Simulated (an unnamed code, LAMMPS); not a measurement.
# What went wrong? liquid K(I,Br) at 1000 K (70 atoms)

Program: the unnamed code. The cell: 35 K, 28 I and 7 Br.

File input.yaml:

```yaml
crystal:
  lattice:
    - [15.4897, 0.0, 0.0]
    - [0.0, 15.4897, 0.0]
    - [0.0, 0.0, 15.4897]
  atoms:
    - { symbol: K, position: [0.28633, 0.60908, 0.31674] }
    - { symbol: K, position: [0.9199, 0.81906, 0.23081] }
    - { symbol: K, position: [0.628, 0.90179, 0.45294] }
    - { symbol: K, position: [0.41803, 0.22025, 0.20008] }
    - { symbol: K, position: [0.74494, 0.9722, 0.65221] }
    - { symbol: K, position: [0.11428, 0.01213, 0.67135] }
    - { symbol: K, position: [0.09281, 0.2051, 0.24183] }
    - { symbol: K, position: [0.58936, 0.41682, 0.1062] }
    - { symbol: K, position: [0.18433, 0.32853, 0.94273] }
    - { symbol: K, position: [0.62188, 0.04931, 0.03188] }
    - { symbol: K, position: [0.37591, 0.60372, 0.97184] }
    - { symbol: K, position: [0.71743, 0.30452, 0.36772] }
    - { symbol: K, position: [0.40023, 0.11027, 0.73606] }
    - { symbol: K, position: [0.41546, 0.40777, 0.78391] }
    - { symbol: K, position: [0.9975, 0.4266, 0.41346] }
    - { symbol: K, position: [0.70938, 0.27198, 0.70148] }
    - { symbol: K, position: [0.4467, 0.88109, 0.16855] }
    - { symbol: K, position: [0.92957, 0.09934, 0.88762] }
    [... 46 atom lines left out ...]
    - { symbol: Br, position: [0.16459, 0.43303, 0.51516] }
    - { symbol: Br, position: [0.88151, 0.83491, 0.683] }
    - { symbol: Br, position: [0.37748, 0.38963, 0.98352] }
    - { symbol: Br, position: [0.04121, 0.97878, 0.26205] }
    - { symbol: Br, position: [0.69591, 0.11043, 0.50482] }
    - { symbol: Br, position: [0.03475, 0.15527, 0.04214] }
kpoints:
  mp_grid: { grid: [1, 1, 1] }
hamiltonian:
  xc: pbe
  pseudopotentials: { kind: paw, core: large }
scf:
  occupations: { method: fixed }
  eigensolver:
    kind:
      support_functions: { accuracy: low, density_matrix: { truncated: {} } }
  mixing: { beta: 0.4 }
  max_iter: 100
output:
  forces: true
  eigenvalues: true
  populations: true
```

Command:

```bash
> dft run input.yaml --threads 8 --pin off --max-ram 15872MiB --backend cpu --events-out ev --progress --plain --runs-dir out
```

The program printed:

```text
Error: 2 input errors — fix all and re-run
  1. scf.eigensolver.kind.support_functions.density_matrix.truncated with output.eigenvalues: true / output.band_residual_tolerance — output.eigenvalues: true solves for levels over bands that are not computed with a truncated density matrix; leave output.eigenvalues out, or use density_matrix: full
  2. scf.eigensolver.kind.support_functions.density_matrix.truncated with output.populations / output.dos.projected / output.hubbard — populations and occupation matrices are of bands that are not computed with a truncated density matrix; use density_matrix: full
```

It took 0.03 s on 8 threads of Arm Neoverse V2, shared host; peak memory 0.032 GiB.

Q: Name the fault and the fix.

Levels asked of a truncated density matrix: support_functions.density_matrix.truncated = {}.

The fix is to ask for no levels or populations, or keep the full density matrix.

The program refused it before any cycle.

[Logs are printed without paths, hosts, clocks, repeated set-up lines and the standing remarks that a program may print on its own settings, such as how far it seeks lower states.]

[Hosts, paths, dates, database ids (printed as entryN), source tags and the programs' standing remarks are cut or masked in the printed files.]
